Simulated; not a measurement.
# Stack of 1T-SnSSe under alpha-Al2Se3 ferroelectric layer, upper layer turned by 180° in a perpendicular field, part 2 of 2

Aim: how the stack of 1T-SnSSe under alpha-Al2Se3 ferroelectric layer, upper layer turned by 180° screens a field along its normal, and what the field does to its bands. A positive field points along +c.

Plane-wave DFT, PBE-D3(BJ), built-in PAW.

So far. Step 2 (Relaxation): The lattice constant a goes from 3.788 to 3.738 Å.

**3. Single point, field 0, start network**

A sawtooth potential applies the field, turning back in the middle of the vacuum. With the dipole correction the typed value is the field outside the slab. The induced dipole is small, so the SCF threshold is tight.

The cell differs from the one that the last finished run ended in (c 54.410 → 31.062 Å).

input.yaml

```yaml
crystal:
  lattice:
    - [3.7383366207, 0.0, 0.0]
    - [-1.8691683103, 3.2374944814, 0.0]
    - [0.0, 0.0, 31.0620493209]
  atoms:
    - { symbol: Se, position: [0.6666666667, 0.3333333333, 0.2897426344] }
    - { symbol: Sn, position: [0.0, 0.0, 0.3419350991] }
    - { symbol: S, position: [0.3333333333, 0.6666666667, 0.3892644339] }
    - { symbol: Se, position: [0.3333333333, 0.6666666667, 0.5087190522] }
    - { symbol: Al, position: [0.0, 0.0, 0.5452391574] }
    - { symbol: Se, position: [0.0, 0.0, 0.6199266629] }
    - { symbol: Al, position: [0.6666666667, 0.3333333333, 0.6701979354] }
    - { symbol: Se, position: [0.3333333333, 0.6666666667, 0.7102573656] }
kpoints:
  mp_grid: { grid: [12, 12, 1] }
  band_path:
    path: [[0, 0, 0], [0.5, 0, 0], [0.33333333, 0.33333333, 0], [0, 0, 0]]
    npoints: 16
hamiltonian:
  xc: pbe
  dispersion: d3bj
scf:
  occupations: { method: fermi_dirac, width: 0.02585 }
  convergence: { dr2_threshold: 1.0e-10 }
efield:
  axis: 3
  dipole_correction: true
  ramp_position: 0.97
  ramp_width: 0.06
  amplitude: 0
output:
  dos: { projected: true, e_range: [-6, 5] }
  write_potential: true
  write_density: true
  volumetric_format: npy
  elf: true
```

Launch:

```sh
> dft run input.yaml --threads 4 --pin off --max-ram 6144MiB --backend cpu --events-out ev --progress --plain --runs-dir out
```

Numbers of over 12 decimals in the logs are rounded to 6 here.

What it wrote:

```text
[...]
Crystal: 8 atoms, lattice volume = 375.939 Å³
Basis set: ecut = 420 eV, 7375 PW (Γ)
Bands: 54, of which v1, the nominal top of the filled ones, is band 45 counted from 1 (44 counted from 0)
Symmetry: 6 space group operations
[...]
k-points: 19 of 144 (time reversal used)
[...]
SCF iter   1: F=—  HF=-29884.988152 eV  |F-HF|=—  |Δ(HF+E_count)|=         —  Δρ=2.04e-3  dr2=4.02e-1  ethr=1.77e-3  p=-0.018 e·Å  D=-8.82e-3 V/Å  ΔV_dip=0.27 eV  dr2_dipole=1.35e-1  V_vac-E_F(+/−)=5.61/5.33 eV  ⟨swp⟩=9.2  Hψ=4600  notcnv=0  defer=2
efield: sawtooth ramp at fractional position 0.9700 (set: `efield.ramp_position`, or a place that a band, a saddle search or an elastic batch's reference lends), width 0.0600; the density the first Hamiltonian is built on has a dipole p = -0.018 e·Å; the dipole correction subtracts the counter field D = -8.82e-3 V/Å, which shifts the + side's vacuum level by +0.27 eV against the − side's; the planar-averaged density in the ramp window peaks in size at 6.4e-6 e/Å³
[...]
SCF iter   2: F=—  HF=-29885.176568 eV  |F-HF|=—  |Δ(HF+E_count)|=   1.88e-1  Δρ=8.38e-3  dr2=1.14e1  ethr=4.47e-4  p=-0.164 e·Å  D=-7.89e-2 V/Å  ΔV_dip=2.45 eV  dr2_dipole=7.62e0  V_vac-E_F(+/−)=6.90/4.45 eV  ⟨swp⟩=3.5  Hψ=1518  notcnv=0  defer=48  recentre
[...]
SCF iter  17: F=-29884.926441 eV  HF=-29884.926441 eV  |F-HF|=1.46e-11  |Δ(HF+E_count)|=  6.91e-11  Δρ=2.02e-8  dr2=6.53e-12  ethr=1.00e-12  p=-0.088 e·Å  D=-4.25e-2 V/Å  ΔV_dip=1.32 eV  dr2_dipole=2.86e-12  V_vac-E_F(+/−)=6.38/5.06 eV  ⟨swp⟩=13.6  Hψ=3121  notcnv=0
SCF 1 converged in 17 iterations: F = -29884.926441 eV  dr2 = 6.53e-12
[...]
NSCF: frozen V_eff on 49 k-points
efield: sawtooth ramp at fractional position 0.9700 (kept from the solve that this one continues, or follows in the run), width 0.0600; the density the first Hamiltonian is built on has a dipole p = -0.088 e·Å; the dipole correction subtracts the counter field D = -4.25e-2 V/Å, which shifts the + side's vacuum level by +1.32 eV against the − side's; the planar-averaged density in the ramp window peaks in size at 1.8e-6 e/Å³
WARN: The output density's exchange-correlation potential varies sharply where the density is thin. Do not read a vacuum level from v_tot or v_xc, or from such a field of the output density. On a cell that repeats whose density bears no net charge and no dipole along the vacuum's axis use v_es (v_loc + v_h of the components); under efield.dipole_correction with no amplitude use v_es + v_field, which holds any externa [...]
SCF converged after 17 iterations
Free energy (F): -29884.926441 eV
[...]
Internal energy: -29884.923654 eV  (E = F + TS)
E sigma→0 (E₀):  -29884.925048 eV
Entropy (-TS):   -0.002787 eV (-0.348 meV/atom)
Fermi energy:    0.839020 eV
Dipole field:    D = -0.042540 V/Å  (p = -0.088380 e·Å, saw-weighted, corrected)
Work function:   Φ+ = 6.3772 eV   Φ− = 5.0558 eV
Levels:          The Fermi level and band energies are counted from a zero that moves with the ramp; work functions are not
[...]
--- Band table (eV; the first three rows and the last of 19) ---
  k-point 0: bands = [... 41 lower, 0.3159, 0.3159, 0.7630, 0.7630, 1.6589, 2.8273, 3.2518, 3.9821, ... 5 higher]
  k-point 1: bands = [... 41 lower, -0.0507, 0.1205, 0.4162, 0.8066, 1.9955, 3.2394, 3.6836, 4.3403, ... 5 higher]
  k-point 2: bands = [... 41 lower, -0.2508, -0.1589, -0.0340, 0.7809, 2.2561, 3.6286, 4.0150, 4.3618, ... 5 higher]
  k-point 18: bands = [... 41 lower, -1.1963, -1.0816, -1.0108, 0.3628, 1.8591, 2.9562, 4.0621, 5.1762, ... 5 higher]
```

The job ended after 46 s (4 threads of Intel Xeon at 2.50GHz (Skylake/Cascade Lake), shared host; peak memory 1.2 GiB).

In the SCF lines HF is the Harris–Foulkes energy and dr2 the Hartree energy of the density residual, in eV; the loop may stop once dr2 is under the threshold and the program's other checks hold. Hψ counts applications of the Hamiltonian.

This step gave:

| Item | Value |
| --- | --- |
| energy at zero smearing | -29884.9250 eV |
| work function, upper face | 6.377 eV |
| work function, lower face | 5.056 eV |
| dipole along the normal | -0.08838 e·Å |
| step between the vacuum levels | 1.321 eV |

Running mean over a fixed 2.7 Å (it still follows the layers) of the planar mean; the ramp of the sawtooth is left out. The electron's electrostatic potential energy less the Fermi level by z:

z (Å), electron's electrostatic potential energy less the Fermi level (eV) and a bar from the least value:
```
        4       5.06 ##########################
        5       5.05 ##########################
        6       5.02 ##########################
        7       4.25 ########################
        8       1.41 ################
        9      -1.94 #######
       10      -3.64 ##
       11      -4.39 
       12      -2.62 #####
       13       0.60 ##############
       14       2.79 ####################
       15      -0.12 ############
       16      -3.53 ##
       17      -3.19 ###
       18      -1.46 ########
       19      -1.13 #########
       20      -2.69 #####
       21      -3.18 ###
       22      -1.36 ########
       23       2.27 ###################
       24       5.41 ###########################
       25       6.33 ##############################
       26       6.37 ##############################
       27       6.38 ##############################
```

The density of states has structure finer than the step of the table below, so its rows give means over 0.2 eV, whole bins alone (the curve runs from -6 to 1.99 eV). Peaks (eV: height): -4.26: 10.5, -3.71: 9.98, -2.88: 9.16, -2.06: 9.29, -1.75: 19.3, -0.95: 12.0, -0.60: 14.2.

The density of states by energy, zero at the Fermi level; means over each step:

energy (eV), density of states (states/eV a cell) and a bar:
```
     -5.8        2.6 ##########
     -5.6        1.7 ######
     -5.4        3.2 ############
     -5.2        2.8 ##########
     -5.0        3.3 ############
     -4.8        1.9 #######
     -4.6        2.4 #########
     -4.4        4.2 ###############
     -4.2        6.7 ########################
     -4.0        4.3 ################
     -3.8        5.4 ####################
     -3.6        6.3 #######################
     -3.4        6.6 ########################
     -3.2        5.2 ###################
     -3.0        4.4 ################
     -2.8        5.2 ###################
     -2.6        5.0 ##################
     -2.4        5.6 ####################
     -2.2        5.5 ####################
     -2.0        6.7 ########################
     -1.8        8.2 ##############################
     -1.6        5.8 #####################
     -1.4        5.8 #####################
     -1.2        4.1 ###############
     -1.0        6.0 ######################
     -0.8        2.4 #########
     -0.6        6.6 ########################
     -0.4        2.6 #########
     -0.2        1.4 #####
      0.0        0.7 ##
      0.2        0.7 ##
      0.4        0.8 ###
      0.6        1.0 ###
      0.8        1.4 #####
      1.0        2.2 ########
      1.2        1.6 ######
      1.4        1.8 ######
      1.6        0.0 
      1.8        0.7 ##
```

Projected DOS per atom over height of the atomic layer and energy from the Fermi level. Layers: Se Sn S Se Al Se Al Se from below.

Ten even steps from '0' (0.00 states/eV) to '9' (2.34 states/eV), each cell a mean:
```
00001000
11100000
23200000
11100000
11100000
00000001
00000406
00000609
40100418
80500303
90810313
50530413
20360312
21361112
32561112
32462312
21341211
11231521
11110000
22200111
11100222
00022200
```
Columns: height of the atomic layer (Å) from 9 to 22.1 (not evenly spaced); rows upwards: energy from the Fermi level (eV) from -5.96 to 1.96.

Electronic bands along the path, in eV, zero at the Fermi level:

```csv
point,band 42,band 43,band 44,band 45,band 46,band 47,band 48,band 49
Γ,-0.52,-0.52,-0.08,-0.08,0.82,1.99,2.41,3.14
halfway,-1.46,-1.12,-0.92,-0.18,1.05,2.45,3.13,3.37
M,-1.75,-1.38,-0.93,-0.50,-0.02,1.65,2.16,2.67
halfway,-1.93,-1.73,-1.48,-0.57,0.74,2.20,2.95,3.71
K,-2.04,-1.92,-1.85,-0.48,1.02,2.12,3.22,4.34
halfway,-1.54,-1.28,-0.95,-0.69,1.37,3.12,3.48,3.93
Γ,-0.52,-0.52,-0.08,-0.08,0.82,1.99,2.41,3.14
```

ELF in the ca plane at fractional y = 1.000, with atoms of Sn and Al and Se within 0.2 Å of it. It is the smooth field of the valence electrons, not physical close to the nuclei.

Values, 6 rows by 16 columns, each cell a mean:
```
0.13 0.24 0.09 0.23 0.06 0.01 0.05 0.27 0.15 0.58 0.66 0.64 0.27 0.08 0.05 0.01
0.49 0.40 0.26 0.44 0.37 0.04 0.26 0.60 0.60 0.39 0.67 0.72 0.32 0.51 0.41 0.13
0.72 0.51 0.21 0.64 0.67 0.10 0.49 0.70 0.57 0.12 0.18 0.27 0.51 0.82 0.71 0.33
0.69 0.50 0.23 0.61 0.61 0.09 0.45 0.69 0.60 0.17 0.33 0.41 0.46 0.77 0.66 0.28
0.35 0.34 0.23 0.34 0.23 0.03 0.16 0.51 0.49 0.49 0.73 0.76 0.29 0.34 0.26 0.07
0.09 0.21 0.04 0.21 0.04 0.00 0.03 0.19 0.10 0.58 0.58 0.54 0.27 0.04 0.03 0.01
```
Columns run along c (16.0 Å, from fractional 0.27 to 0.78 of the cell), rows up along a (3.7 Å). Atoms in or near the plane, at fractional coordinates: Sn at (0.34, 0.00), Al at (0.55, 0.00), Se at (0.62, 0.00).

Valence density in the ca plane at fractional y = 1.000, with atoms of Sn and Al and Se within 0.2 Å of it. It is the smooth field of the valence electrons, not physical close to the nuclei.

Ten steps, logarithmic in the rise over the least value, from '0' (0 e/Å³) to '9' (24 e/Å³), each cell a mean:
```
00000000000000000136874100000000000100012358
00000000000000001124542100000000001111011234
00000000000000011112221110000000011111100112
00000000000000111111111111000000011111000001
00000000000000112111011111100000112211000000
00000000000000111111011111100000111111000000
00000000000000011111111111000000011111000011
00000000000000001123332110000000001111111123
00000000000000000135763100000000000110011247
00000000000000000147874200000000000000012369
```
Columns run along c (16.0 Å, from fractional 0.11 to 0.62 of the cell), rows up along a (3.7 Å). Atoms in or near the plane, at fractional coordinates: Sn at (0.34, 0.00), Al at (0.55, 0.00), Se at (0.62, 0.00).

Electrostatic potential energy in the ca plane at fractional y = 1.000, with atoms of Sn and Al and Se within 0.2 Å of it. With pseudopotentials it is smooth inside the atoms' cores, unlike the true potential.

Ten even steps from '0' (-17 eV) to '9' (6 eV), each cell a mean:
```
99999999999999999998740799127899999998730230
99999999999999999998862021057899999998751001
99999999999999999988776322578899999988765445
99999999999999999987777767777789999987666777
99999999999999999876667888876789999987556788
99999999999999999876677777777789999987666788
99999999999999999987777555677889999988766667
99999999999999999998874100268899999998763113
99999999999999999998850376037899999998740010
99999999999999999998740999317899999998720441
```
Columns run along c (16.0 Å, from fractional 0.06 to 0.57 of the cell; values clipped at the 3rd and 97th percentile), rows up along a (3.7 Å). Atoms in or near the plane, at fractional coordinates: Sn at (0.34, 0.00), Al at (0.55, 0.00).

The work function of the upper face is 6.38 eV.

**4. Atoms held, field 0.1 V/Å**

input.yaml: that of step 3 with these lines changed.

```diff
@@ -28,7 +28,6 @@
   dipole_correction: true
-  ramp_position: 0.97
-  ramp_width: 0.06
-  amplitude: 0
+  ramp_position: 0.9646
+  ramp_width: 0.0708
+  amplitude: 0.1
 output:
-  dos: { projected: true, e_range: [-6, 5] }
   write_potential: true
@@ -36,2 +35 @@
   volumetric_format: npy
-  elf: true
```

What it wrote:

```text
[...]
Crystal: 8 atoms, lattice volume = 375.939 Å³
Basis set: ecut = 420 eV, 7375 PW (Γ)
Bands: 54, of which v1, the nominal top of the filled ones, is band 45 counted from 1 (44 counted from 0)
Symmetry: 6 space group operations
[...]
k-points: 19 of 144 (time reversal used)
[...]
k-point 0: bands = [... 41 lower, 0.3214, 0.3214, 0.7726, 0.7726, 1.6413, 2.8334, 3.2369, 3.9955, ... 5 higher]
  k-point 1: bands = [... 41 lower, -0.0389, 0.1268, 0.4259, 0.8154, 1.9790, 3.2456, 3.6685, 4.3523, ... 5 higher]
  k-point 2: bands = [... 41 lower, -0.2440, -0.1738, -0.0174, 0.7893, 2.2421, 3.6318, 3.9973, 4.3697, ... 5 higher]
  k-point 18: bands = [... 41 lower, -1.1863, -1.0919, -1.0301, 0.3787, 1.8441, 2.9634, 4.0683, 5.1604, ... 5 higher]
[key lines of the parts left out:]
SCF converged after 21 iterations
Free energy (F): -29884.922623 eV
Fermi energy:    0.841428 eV
Dipole field:    D = 0.005777 V/Å  (p = 0.012001 e·Å, saw-weighted, corrected)
```

The job ended after 49 s (4 threads; peak memory 1.1 GiB).

The dipole is 0.0120 e·Å, 0.100 e·Å from its value without field.

**5. Atoms held, field -0.1 V/Å**

input.yaml: that of step 4 with these lines changed.

```diff
@@ -30,3 +30,3 @@
   ramp_width: 0.0708
-  amplitude: 0.1
+  amplitude: -0.1
 output:
```

What it wrote:

```text
[...]
Crystal: 8 atoms, lattice volume = 375.939 Å³
Basis set: ecut = 420 eV, 7375 PW (Γ)
Bands: 54, of which v1, the nominal top of the filled ones, is band 45 counted from 1 (44 counted from 0)
Symmetry: 6 space group operations
[...]
k-points: 19 of 144 (time reversal used)
[...]
k-point 0: bands = [... 41 lower, 0.3101, 0.3101, 0.7532, 0.7532, 1.6752, 2.8208, 3.2656, 3.9679, ... 5 higher]
  k-point 1: bands = [... 41 lower, -0.0626, 0.1139, 0.4062, 0.7976, 2.0107, 3.2328, 3.6973, 4.3273, ... 5 higher]
  k-point 2: bands = [... 41 lower, -0.2579, -0.1450, -0.0509, 0.7723, 2.2689, 3.6245, 4.0306, 4.3535, ... 5 higher]
  k-point 18: bands = [... 41 lower, -1.2065, -1.0721, -0.9924, 0.3466, 1.8731, 2.9487, 4.0556, 5.1905, ... 5 higher]
[key lines of the parts left out:]
SCF converged after 22 iterations
Free energy (F): -29884.940301 eV
Fermi energy:    0.837587 eV
Dipole field:    D = -0.090879 V/Å  (p = -0.188808 e·Å, saw-weighted, corrected)
```

Elapsed: 48 s, on 4 threads; peak memory 1.1 GiB; 3 min of CPU time.

The dipole is -0.189 e·Å, -0.100 e·Å from its value without field, and the gap 0.035 eV.

**6. Response, atoms held**

This step: plane-wave DFT, PBE-D3(BJ), built-in PAW; response to a field along the normal, atoms held.

The dipoles give the slope, and the difference of two potentials shows where the field is screened.

This step gave:

- equivalent conductor thickness p/(ε₀AE): 15.01 Å
- distance between the outer atoms: 13.06 Å

Table of dipole of the cell by applied field:

```csv
applied field (V/Å),dipole of the cell (e·Å)
-0.1000,-0.189
0.0000,-0.0884
0.1000,0.0120
```

Local field over the applied field, running mean. From the potentials at -0.1 and 0.1 V/Å; running mean over 2.8 Å. The local field over applied field by z:

z (Å), local field over applied field and a bar from the least value:
```
        5      0.995 ##############################
        6      0.960 #############################
        7      0.788 ########################
        8      0.471 ##############
        9      0.170 #####
       10      0.042 #
       11      0.025 #
       12      0.024 #
       13      0.030 #
       14      0.039 #
       15      0.029 #
       16      0.012 #
       17      0.002 
       18     -0.005 
       19      0.006 
       20      0.009 
       21      0.032 #
       22      0.160 #####
       23      0.469 ##############
       24      0.780 ########################
       25      0.956 #############################
       26      0.995 ##############################
```

Electrons, planar mean, per unit field. The induced electron density by z:

```csv
z (Å),induced electron density (e/Å³ per V/Å)
4.5,4.8e-6
5.0,1.6e-5
5.5,5.1e-5
6.0,1.6e-4
6.5,4.4e-4
7.0,0.00112
7.5,0.00244
8.0,0.00347
8.5,0.00208
9.0,0.00105
9.5,3.6e-4
10.0,-5.5e-4
10.5,-3.4e-4
11.0,4.1e-4
11.5,2.6e-4
12.0,6.9e-5
12.5,-9.1e-5
13.0,-3.8e-4
13.5,-2.0e-4
14.0,2.6e-5
14.5,2.3e-4
15.0,2.7e-4
15.5,9.3e-5
16.0,3.3e-5
16.5,-4.9e-5
17.0,-9.0e-5
17.5,1.5e-4
18.0,2.2e-4
18.5,3.5e-5
19.0,-1.9e-4
19.5,-4.2e-4
20.0,-4.0e-4
20.5,5.0e-4
21.0,9.6e-4
21.5,-7.2e-4
22.0,-0.00166
22.5,-0.00176
23.0,-0.00311
23.5,-0.00253
24.0,-0.00123
24.5,-4.9e-4
25.0,-1.7e-4
25.5,-5.7e-5
26.0,-1.8e-5
26.5,-5.2e-6
```

The smaller of the gaps on the path and on the k-mesh, counted as 0 under 0.03 eV. The gap by applied field:

```csv
applied field (V/Å),gap (eV)
-0.1000,0.035
0.0000,0
0.1000,0
```

By hand: between -0.1 and 0.1 V/Å the dipole changes by 0.2008 e·Å, a slope of 1.004 e·Å²/V. A perfect conductor of thickness t has p = ε₀AEt, so t = 180.95 × 1.004 / 12.103 = 15.01 Å (e/ε₀ = 180.95 V·Å, A in Å²).

The induced dipole is that of a conductor 15.01 Å thick.

**7. Summary of results**

```yaml
gap_without_field: none
work_function_upper_face: 6.38 eV
step_between_the_vacuum_levels: 1.32 eV
equivalent_conductor_thickness_atoms_held: 15.0 Å
```

The induced dipole equals that of a perfect conductor 15.01 Å thick, while the outer atoms lie 13.06 Å apart. The two faces differ: the vacuum level above lies 1.32 eV higher than the one below. A gap of 0.03 eV has opened at -0.1 V/Å. Spin-orbit coupling is left out, which matters for the bands of elements this heavy.

[Logs are printed without paths, hosts, clocks, repeated set-up lines and the standing remarks that a program may print on its own settings, such as how far it seeks lower states.]

[Hosts, paths, dates, database ids (printed as entryN), source tags and the programs' standing remarks are cut or masked in the printed files.]

[Maps of the electrostatic potential energy from the program leave out the sawtooth potential of an applied field or a dipole correction, so their vacuum need not be flat; planar profiles and work functions include it.]

[The density of states shown here was stored with 400 of the rows of the run's finer table, so its peaks can read low, often by over a quarter, or be missed, and its means over a window can be off by a tenth or more.]
